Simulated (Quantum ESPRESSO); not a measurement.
# From contact to tunnelling: MgO(001) barriers between V(100) leads, part 4 of 5

Aim: how the conductance falls as the barrier grows, for MgO(001) barriers between V(100) leads.

Quantum ESPRESSO 7.5; plane-wave DFT, PBE, PseudoDojo norm-conserving pseudopotentials.

So far. Step 7 (Transmission with pwcond.x, 3 layers): The run is unpolarised; a magnetic state was not tried, may lie lower and would change T. Step 7 (Transmission with pwcond.x, 3 layers): T goes from 0.0608 to 0.00171, a factor of 36.

## Step 9: Transmission with pwcond.x, 4 layers

Level of this step: transmission by pwcond, lead and junction from one cell; plane-wave DFT, PBE, PseudoDojo norm-conserving pseudopotentials (Quantum ESPRESSO).

j3.cond.in

```
&inputcond
  outdir = './out'
  prefixt = 'j3.scf'
  tran_file = 'j3.cond.dat'
  bdl = 2.0000000000
  bds = 13.0117056856
  ikind = 1
  ewind = 4.0
  epsproj = 1e-05
  nz1 = 7
  energy0 = 0.4
  denergy = -0.4
/
15
  0.00000000 0.00000000 0.01562500
  0.00000000 0.12500000 0.06250000
  0.00000000 0.25000000 0.06250000
  0.00000000 0.37500000 0.06250000
  0.00000000 0.50000000 0.03125000
  0.12500000 0.12500000 0.06250000
  0.12500000 0.25000000 0.12500000
  0.12500000 0.37500000 0.12500000
  0.12500000 0.50000000 0.06250000
  0.25000000 0.25000000 0.06250000
  0.25000000 0.37500000 0.12500000
  0.25000000 0.50000000 0.06250000
  0.37500000 0.37500000 0.06250000
  0.37500000 0.50000000 0.06250000
  0.50000000 0.50000000 0.01562500
3
```

Started as:

```console
$ OMP_NUM_THREADS=1 mpirun -n 4 pwcond.x -in j3.cond.in > j3.cond.out
```

Log:

```text
[banner, memory and clock lines left out]
Program PWCOND v.7.5 starts

          URL

     ./out/j3.scf.save/

     IMPORTANT: XC functional enforced from input :
     Exchange-correlation= PBE
                           (   1   4   3   4   0   0   0)
     Any further DFT definition will be discarded
     Please, verify this is what you really want

     Reading collected, re-writing distributed wavefunctions

===== INPUT FILE containing all the regions =====

     GEOMETRY:

     lattice parameter (alat)  =       5.6503  a.u.
[...]
1 -->     2     0.00000     0.89037
   Total T_j, R_j =    0.00013  0.99987

    2 -->     1     0.00000     0.89037
    2 -->     2     0.00013     0.10951
   Total T_j, R_j =    0.00013  0.99987

E-Ef(ev), T(x2 spins) =   -0.4000000   0.0005001
   T_tot     0.40000      0.74010E-04
   T_tot     0.00000      0.16927E-03
   T_tot    -0.40000      0.32707E-03

Note: The following floating-point exceptions are signalling: IEEE_UNDERFLOW_FLAG
Note: The following floating-point exceptions are signalling: IEEE_UNDERFLOW_FLAG
Note: The following floating-point exceptions are signalling: IEEE_UNDERFLOW_FLAG
Note: The following floating-point exceptions are signalling: IEEE_UNDERFLOW_FLAG
```

It took 2.8 min on 4 MPI ranks of Arm Neoverse V2, shared host; peak memory 0.36 GiB; 11 min of CPU time.

Read from the output:

- transmission at the Fermi level, one spin: 8.46e-5
- conductance: 8.46e-5 G₀

Per spin; mean over the k mesh across the current. The transmission, zone mean by energy, zero at the Fermi level:

```csv
energy (eV),"transmission, zone mean"
-0.400,1.6e-4
0.000,8.5e-5
0.400,3.7e-5
```

The run is unpolarised; a magnetic state was not tried, may lie lower and would change T.

T goes from 0.00171 to 8.5e-5, a factor of 20.

## Step 10: Self-consistent run, 5 layers

System of this step: 5 layers of MgO(001) between V(100) leads. The cell holds 31 atoms: 21 V, 5 O and 5 Mg. Cell: a = 2.990 Å, b = 2.990 Å, c = 42.500 Å, α = 90.0°, β = 90.0°, γ = 90.0°. It derives from MgO. Regions: left lead, 10 atoms (10 V); channel, 11 atoms (5 O, 5 Mg and 1 V); right lead, 10 atoms (10 V). The structure is stacked along c, and the current runs across the ab planes.

j4.scf.in

```
&control
  prefix = 'j4.scf'
  outdir = './out'
  pseudo_dir = './pseudo'
  calculation = 'scf'
  tprnfor = .true.
/
&system
  ibrav = 0
  nat = 31
  ntyp = 3
  ecutwfc = 76
  ecutrho = 304
  occupations = 'smearing'
  smearing = 'mv'
  degauss = 0.01
/
&electrons
  conv_thr = 1e-07
  mixing_beta = 0.25
  electron_maxstep = 120
  mixing_mode = 'local-TF'
/
ATOMIC_SPECIES
  V   50.9415  V.dojo-sr-pbe-0.4.1-standard.upf
  O   15.9990  O.dojo-sr-pbe-0.4.1-standard.upf
  Mg  24.3050  Mg.dojo-sr-pbe-0.4.1-standard.upf
CELL_PARAMETERS angstrom
  2.99000000000000 0.00000000000000 0.00000000000000
  0.00000000000000 2.99000000000000 0.00000000000000
  0.00000000000000 0.00000000000000 42.50000000000000
ATOMIC_POSITIONS crystal
  V   0.000000000000 0.000000000000 0.000000000000
  V   0.500000000000 0.500000000000 0.035176470588
  V   0.000000000000 0.000000000000 0.070352941176
  V   0.500000000000 0.500000000000 0.105529411765
  V   0.000000000000 0.000000000000 0.140705882353
  V   0.500000000000 0.500000000000 0.175882352941
  V   0.000000000000 0.000000000000 0.211058823529
  V   0.500000000000 0.500000000000 0.246235294118
  V   0.000000000000 0.000000000000 0.281411764706
  V   0.500000000000 0.500000000000 0.316588235294
  O   0.500000000000 0.500000000000 0.366000000000
  Mg  0.000000000000 0.000000000000 0.366000000000
  O   0.000000000000 0.000000000000 0.415411764706
  Mg  0.500000000000 0.500000000000 0.415411764706
  O   0.500000000000 0.500000000000 0.464823529412
  Mg  0.000000000000 0.000000000000 0.464823529412
  O   0.000000000000 0.000000000000 0.514235294118
  Mg  0.500000000000 0.500000000000 0.514235294118
  O   0.500000000000 0.500000000000 0.563647058824
  Mg  0.000000000000 0.000000000000 0.563647058824
  V   0.500000000000 0.500000000000 0.613058823529
  V   0.000000000000 0.000000000000 0.648235294118
  V   0.500000000000 0.500000000000 0.683411764706
  V   0.000000000000 0.000000000000 0.718588235294
  V   0.500000000000 0.500000000000 0.753764705882
  V   0.000000000000 0.000000000000 0.788941176471
  V   0.500000000000 0.500000000000 0.824117647059
  V   0.000000000000 0.000000000000 0.859294117647
  V   0.500000000000 0.500000000000 0.894470588235
  V   0.000000000000 0.000000000000 0.929647058824
  V   0.500000000000 0.500000000000 0.964823529412
K_POINTS automatic
  8 8 1 0 0 0
```

Started as:

```console
$ OMP_NUM_THREADS=1 mpirun -n 4 pw.x -nk 4 -in j4.scf.in > j4.scf.out
```

Log:

```text
[banner, memory and clock lines left out]
Program PWSCF v.7.5 starts
[...]
Message from routine setup:
[...]
number of electrons       =       353.00
     number of Kohn-Sham states=          212
     kinetic-energy cutoff     =      76.0000  Ry
     charge density cutoff     =     304.0000  Ry
[...]
number of k points=    15  Marzari-Vanderbilt smearing, width (Ry)=  0.0100
[...]
Dense  grid:   229597 G-vectors     FFT dimensions: (  32,  32, 450)
[...]
Starting wfcs are  255 randomized atomic wfcs
[...]
estimated scf accuracy    <      62.93718993 Ry
[...]
estimated scf accuracy    <      16.82136964 Ry
[...]
estimated scf accuracy    <       1.19554770 Ry
[...]
estimated scf accuracy    <       1.74075559 Ry
[...]
estimated scf accuracy    <       1.95459728 Ry
[...]
estimated scf accuracy    <       1.10176110 Ry
[...]
estimated scf accuracy    <       6.73064622 Ry
[...]
estimated scf accuracy    <       1.39948748 Ry
[...]
estimated scf accuracy    <       6.87332131 Ry
[...]
estimated scf accuracy    <       2.09511957 Ry
[...]
estimated scf accuracy    <       1.08593185 Ry
[...]
estimated scf accuracy    <       0.46144598 Ry
[...]
estimated scf accuracy    <       0.15454431 Ry
[...]
estimated scf accuracy    <       0.15717175 Ry
[...]
estimated scf accuracy    <       2.22082975 Ry
[...]
estimated scf accuracy    <       1.17516649 Ry
[...]
estimated scf accuracy    <       0.02242384 Ry
[...]
estimated scf accuracy    <       0.31591199 Ry
[...]
estimated scf accuracy    <       0.12114371 Ry
[...]
estimated scf accuracy    <       0.03493981 Ry
[...]
estimated scf accuracy    <       0.01013899 Ry
[...]
estimated scf accuracy    <       0.00504207 Ry
[...]
estimated scf accuracy    <       0.00683542 Ry
[...]
estimated scf accuracy    <       0.00014483 Ry
[...]
estimated scf accuracy    <       0.00034845 Ry
[...]
estimated scf accuracy    <       0.00011729 Ry
[...]
estimated scf accuracy    <       0.00006669 Ry
[...]
estimated scf accuracy    <       0.00002584 Ry
[...]
estimated scf accuracy    <       0.00001639 Ry
[...]
estimated scf accuracy    <       0.00001206 Ry
[...]
estimated scf accuracy    <       0.00001280 Ry
[...]
estimated scf accuracy    <       0.00000282 Ry
[...]
estimated scf accuracy    <       0.00000028 Ry
[...]
estimated scf accuracy    <       0.00000021 Ry
[...]
estimated scf accuracy    <       0.00000017 Ry
[...]
estimated scf accuracy    <       0.00000014 Ry
[...]
the Fermi energy is    15.5047 ev
!    total energy              =   -3860.31416324 Ry
     estimated scf accuracy    <       0.00000002 Ry
     smearing contrib. (-TS)   =       0.00056955 Ry
     internal energy E=F+TS    =   -3860.31473279 Ry
[...]
one-electron contribution =   -1982.08914412 Ry
     hartree contribution      =    1141.72374616 Ry
     xc contribution           =    -603.23170443 Ry
     ewald contribution        =   -2416.71763040 Ry
     convergence has been achieved in  37 iterations
[...]
Total force =     0.101808     Total SCF correction =     0.000623
[...]
```

The job ended after 38 min (4 MPI ranks; peak memory 4.7 GiB).

Numbers from this step:

* free energy: -52522.2499 eV
* Fermi energy: 15.50 eV

## Step 11: Transmission with pwcond.x, 5 layers

j4.cond.in, as its differences from j3.cond.in of step 9:

```diff
@@ -2,6 +2,6 @@
   outdir = './out'
-  prefixt = 'j3.scf'
-  tran_file = 'j3.cond.dat'
+  prefixt = 'j4.scf'
+  tran_file = 'j4.cond.dat'
   bdl = 2.0000000000
-  bds = 13.0117056856
+  bds = 14.2140468227
   ikind = 1
```

Started as:

```console
$ OMP_NUM_THREADS=1 mpirun -n 4 pwcond.x -in j4.cond.in > j4.cond.out
```

Log:

```text
[banner, memory and clock lines left out]
Program PWCOND v.7.5 starts

          URL

     ./out/j4.scf.save/

     IMPORTANT: XC functional enforced from input :
     Exchange-correlation= PBE
                           (   1   4   3   4   0   0   0)
     Any further DFT definition will be discarded
     Please, verify this is what you really want

     Reading collected, re-writing distributed wavefunctions

===== INPUT FILE containing all the regions =====

     GEOMETRY:

     lattice parameter (alat)  =       5.6503  a.u.
[...]
1 -->     2     0.00000     0.72017
   Total T_j, R_j =    0.00001  0.99999

    2 -->     1     0.00000     0.72017
    2 -->     2     0.00001     0.27982
   Total T_j, R_j =    0.00001  0.99999

E-Ef(ev), T(x2 spins) =   -0.4000000   0.0000375
   T_tot     0.40000      0.66782E-05
   T_tot     0.00000      0.49390E-04
   T_tot    -0.40000      0.12685E-04

Note: The following floating-point exceptions are signalling: IEEE_UNDERFLOW_FLAG
Note: The following floating-point exceptions are signalling: IEEE_UNDERFLOW_FLAG
Note: The following floating-point exceptions are signalling: IEEE_UNDERFLOW_FLAG
Note: The following floating-point exceptions are signalling: IEEE_UNDERFLOW_FLAG
```

The job ended after 3.1 min (4 MPI ranks; peak memory 0.37 GiB).

This step gave:

- lead channels at the Fermi level, one spin: 2.797
- transmission at the Fermi level, one spin: 2.47e-5
- conductance: 2.47e-5 G₀

Per spin; mean over the k mesh across the current. The transmission, zone mean by energy, zero at the Fermi level:

```csv
energy (eV),"transmission, zone mean"
-0.400,6.3e-6
0.000,2.5e-5
0.400,3.3e-6
```

The run is unpolarised; a magnetic state was not tried, may lie lower and would change T.

T goes from 8.5e-5 to 2.5e-5, a factor of 3.4.

## Step 12: Ground state, 6 layers

System of this step: 6 layers of MgO(001) between V(100) leads. The cell holds 32 atoms: 20 V, 6 O and 6 Mg. Its edges and angles: a = 2.990 Å, b = 2.990 Å, c = 43.105 Å, α = 90.0°, β = 90.0°, γ = 90.0°. It derives from MgO. Regions: left lead, 10 atoms (10 V); channel, 12 atoms (6 O and 6 Mg); right lead, 10 atoms (10 V). The structure is stacked along c, and the current runs across the ab planes.

j5.scf.in

```
&control
  prefix = 'j5.scf'
  outdir = './out'
  pseudo_dir = './pseudo'
  calculation = 'scf'
  tprnfor = .true.
/
&system
  ibrav = 0
  nat = 32
  ntyp = 3
  ecutwfc = 76
  ecutrho = 304
  occupations = 'smearing'
  smearing = 'mv'
  degauss = 0.01
/
&electrons
  conv_thr = 1e-07
  mixing_beta = 0.25
  electron_maxstep = 120
  mixing_mode = 'local-TF'
/
ATOMIC_SPECIES
  V   50.9415  V.dojo-sr-pbe-0.4.1-standard.upf
  O   15.9990  O.dojo-sr-pbe-0.4.1-standard.upf
  Mg  24.3050  Mg.dojo-sr-pbe-0.4.1-standard.upf
CELL_PARAMETERS angstrom
  2.99000000000000 0.00000000000000 0.00000000000000
  0.00000000000000 2.99000000000000 0.00000000000000
  0.00000000000000 0.00000000000000 43.10500000000000
ATOMIC_POSITIONS crystal
  V   0.000000000000 0.000000000000 0.000000000000
  V   0.500000000000 0.500000000000 0.034682751421
  V   0.000000000000 0.000000000000 0.069365502842
  V   0.500000000000 0.500000000000 0.104048254263
  V   0.000000000000 0.000000000000 0.138731005684
  V   0.500000000000 0.500000000000 0.173413757105
  V   0.000000000000 0.000000000000 0.208096508526
  V   0.500000000000 0.500000000000 0.242779259947
  V   0.000000000000 0.000000000000 0.277462011368
  V   0.500000000000 0.500000000000 0.312144762789
  O   0.500000000000 0.500000000000 0.360863008932
  Mg  0.000000000000 0.000000000000 0.360863008932
  O   0.000000000000 0.000000000000 0.409581255075
  Mg  0.500000000000 0.500000000000 0.409581255075
  O   0.500000000000 0.500000000000 0.458299501218
  Mg  0.000000000000 0.000000000000 0.458299501218
  O   0.000000000000 0.000000000000 0.507017747361
  Mg  0.500000000000 0.500000000000 0.507017747361
  O   0.500000000000 0.500000000000 0.555735993504
  Mg  0.000000000000 0.000000000000 0.555735993504
  O   0.000000000000 0.000000000000 0.604454239647
  Mg  0.500000000000 0.500000000000 0.604454239647
  V   0.000000000000 0.000000000000 0.653172485791
  V   0.500000000000 0.500000000000 0.687855237211
  V   0.000000000000 0.000000000000 0.722537988632
  V   0.500000000000 0.500000000000 0.757220740053
  V   0.000000000000 0.000000000000 0.791903491474
  V   0.500000000000 0.500000000000 0.826586242895
  V   0.000000000000 0.000000000000 0.861268994316
  V   0.500000000000 0.500000000000 0.895951745737
  V   0.000000000000 0.000000000000 0.930634497158
  V   0.500000000000 0.500000000000 0.965317248579
K_POINTS automatic
  8 8 1 0 0 0
```

Started as:

```console
$ OMP_NUM_THREADS=1 mpirun -n 4 pw.x -nk 4 -in j5.scf.in > j5.scf.out
```

Log:

```text
[banner, memory and clock lines left out]
Program PWSCF v.7.5 starts
[...]
Message from routine setup:
[...]
number of electrons       =       356.00
     number of Kohn-Sham states=          214
     kinetic-energy cutoff     =      76.0000  Ry
     charge density cutoff     =     304.0000  Ry
[...]
number of k points=    15  Marzari-Vanderbilt smearing, width (Ry)=  0.0100
[...]
Dense  grid:   232877 G-vectors     FFT dimensions: (  32,  32, 480)
[...]
Starting wfcs are  254 randomized atomic wfcs
[...]
estimated scf accuracy    <      60.24856919 Ry
[...]
estimated scf accuracy    <      16.40121600 Ry
[...]
estimated scf accuracy    <       1.40597187 Ry
[...]
estimated scf accuracy    <       3.12617788 Ry
[...]
estimated scf accuracy    <       1.92540191 Ry
[...]
estimated scf accuracy    <       4.04598090 Ry
[...]
estimated scf accuracy    <      50.29552944 Ry
[...]
estimated scf accuracy    <       1.08033658 Ry
[...]
estimated scf accuracy    <       7.60302046 Ry
[...]
estimated scf accuracy    <       0.70739746 Ry
[...]
estimated scf accuracy    <       3.22906550 Ry
[...]
estimated scf accuracy    <       2.66526949 Ry
[...]
estimated scf accuracy    <       1.84424585 Ry
[...]
estimated scf accuracy    <       3.24472423 Ry
[...]
estimated scf accuracy    <       1.26004246 Ry
[...]
estimated scf accuracy    <       0.83808950 Ry
[...]
estimated scf accuracy    <       0.21030896 Ry
[...]
estimated scf accuracy    <       0.02718237 Ry
[...]
estimated scf accuracy    <       0.22151113 Ry
[...]
estimated scf accuracy    <       0.78282025 Ry
[...]
estimated scf accuracy    <       0.23301514 Ry
[...]
estimated scf accuracy    <       0.00370523 Ry
[...]
estimated scf accuracy    <       0.11766100 Ry
[...]
estimated scf accuracy    <       0.00173484 Ry
[...]
estimated scf accuracy    <       0.00454232 Ry
[...]
estimated scf accuracy    <       0.00029114 Ry
[...]
estimated scf accuracy    <       0.00024041 Ry
[...]
estimated scf accuracy    <       0.00047657 Ry
[...]
estimated scf accuracy    <       0.00003800 Ry
[...]
estimated scf accuracy    <       0.00003031 Ry
[...]
estimated scf accuracy    <       0.00003167 Ry
[...]
estimated scf accuracy    <       0.00002544 Ry
[...]
estimated scf accuracy    <       0.00001134 Ry
[...]
estimated scf accuracy    <       0.00000546 Ry
[...]
estimated scf accuracy    <       0.00000208 Ry
[...]
estimated scf accuracy    <       0.00000044 Ry
[...]
estimated scf accuracy    <       0.00000013 Ry
[...]
the Fermi energy is    15.3086 ev
!    total energy              =   -3864.79914909 Ry
     estimated scf accuracy    <       0.00000004 Ry
     smearing contrib. (-TS)   =       0.00088330 Ry
     internal energy E=F+TS    =   -3864.80003239 Ry
[...]
one-electron contribution =   -2097.34765503 Ry
     hartree contribution      =    1197.14184798 Ry
     xc contribution           =    -604.81558251 Ry
     ewald contribution        =   -2359.77864283 Ry
     convergence has been achieved in  38 iterations
[...]
Total force =     0.101498     Total SCF correction =     0.001249
[...]
```

Run time: 40 min. Hardware: 4 MPI ranks; peak memory 4.8 GiB; 2.7 h of CPU time.

Read from the output:

```
free energy  : -52583.2712 eV
Fermi energy : 15.31 eV
```

## Step 13: The open system, 6 layers

j5.cond.in, as its differences from j4.cond.in of step 11:

```diff
@@ -2,6 +2,6 @@
   outdir = './out'
-  prefixt = 'j4.scf'
-  tran_file = 'j4.cond.dat'
+  prefixt = 'j5.scf'
+  tran_file = 'j5.cond.dat'
   bdl = 2.0000000000
-  bds = 14.2140468227
+  bds = 14.4163879599
   ikind = 1
```

Started as:

```console
$ OMP_NUM_THREADS=1 mpirun -n 4 pwcond.x -in j5.cond.in > j5.cond.out
```

Log:

```text
[banner, memory and clock lines left out]
Program PWCOND v.7.5 starts

          URL

     ./out/j5.scf.save/

     IMPORTANT: XC functional enforced from input :
     Exchange-correlation= PBE
                           (   1   4   3   4   0   0   0)
     Any further DFT definition will be discarded
     Please, verify this is what you really want

     Reading collected, re-writing distributed wavefunctions

===== INPUT FILE containing all the regions =====

     GEOMETRY:

     lattice parameter (alat)  =       5.6503  a.u.
[...]
1 -->     2     0.00000     0.99470
   Total T_j, R_j =    0.00000  1.00000

    2 -->     1     0.00000     0.99470
    2 -->     2     0.00000     0.00530
   Total T_j, R_j =    0.00000  1.00000

E-Ef(ev), T(x2 spins) =   -0.4000000   0.0000027
   T_tot     0.40000      0.43110E-06
   T_tot     0.00000      0.44827E-05
   T_tot    -0.40000      0.46411E-06

Note: The following floating-point exceptions are signalling: IEEE_UNDERFLOW_FLAG
Note: The following floating-point exceptions are signalling: IEEE_UNDERFLOW_FLAG
Note: The following floating-point exceptions are signalling: IEEE_UNDERFLOW_FLAG
Note: The following floating-point exceptions are signalling: IEEE_UNDERFLOW_FLAG
```

The job ended after 3.3 min (4 MPI ranks; peak memory 0.38 GiB).

This step gave:

| Item | Value |
| --- | --- |
| lead channels at the Fermi level, one spin | 2.734 |
| transmission at the Fermi level, one spin | 2.24e-6 |
| conductance | 2.24e-6 G₀ |

Per spin; mean over the k mesh across the current. Transmission, zone mean against energy, zero at the Fermi level:

```csv
energy (eV),"transmission, zone mean"
-0.400,2.3e-7
0.000,2.2e-6
0.400,2.2e-7
```

The run is unpolarised; a magnetic state was not tried, may lie lower and would change T.

T goes from 2.5e-5 to 2.2e-6, a factor of 11.

(Continued in part 5 of 5.)

[Logs are printed without paths, hosts, clocks, repeated set-up lines and the standing remarks that a program may print on its own settings, such as how far it seeks lower states.]

[Hosts, paths, dates, database ids (printed as entryN), source tags and the programs' standing remarks are cut or masked in the printed files.]

[Maps of the electrostatic potential energy from the unnamed code leave out the sawtooth potential of an applied field or a dipole correction, so their vacuum need not be flat; planar profiles and work functions include it.]
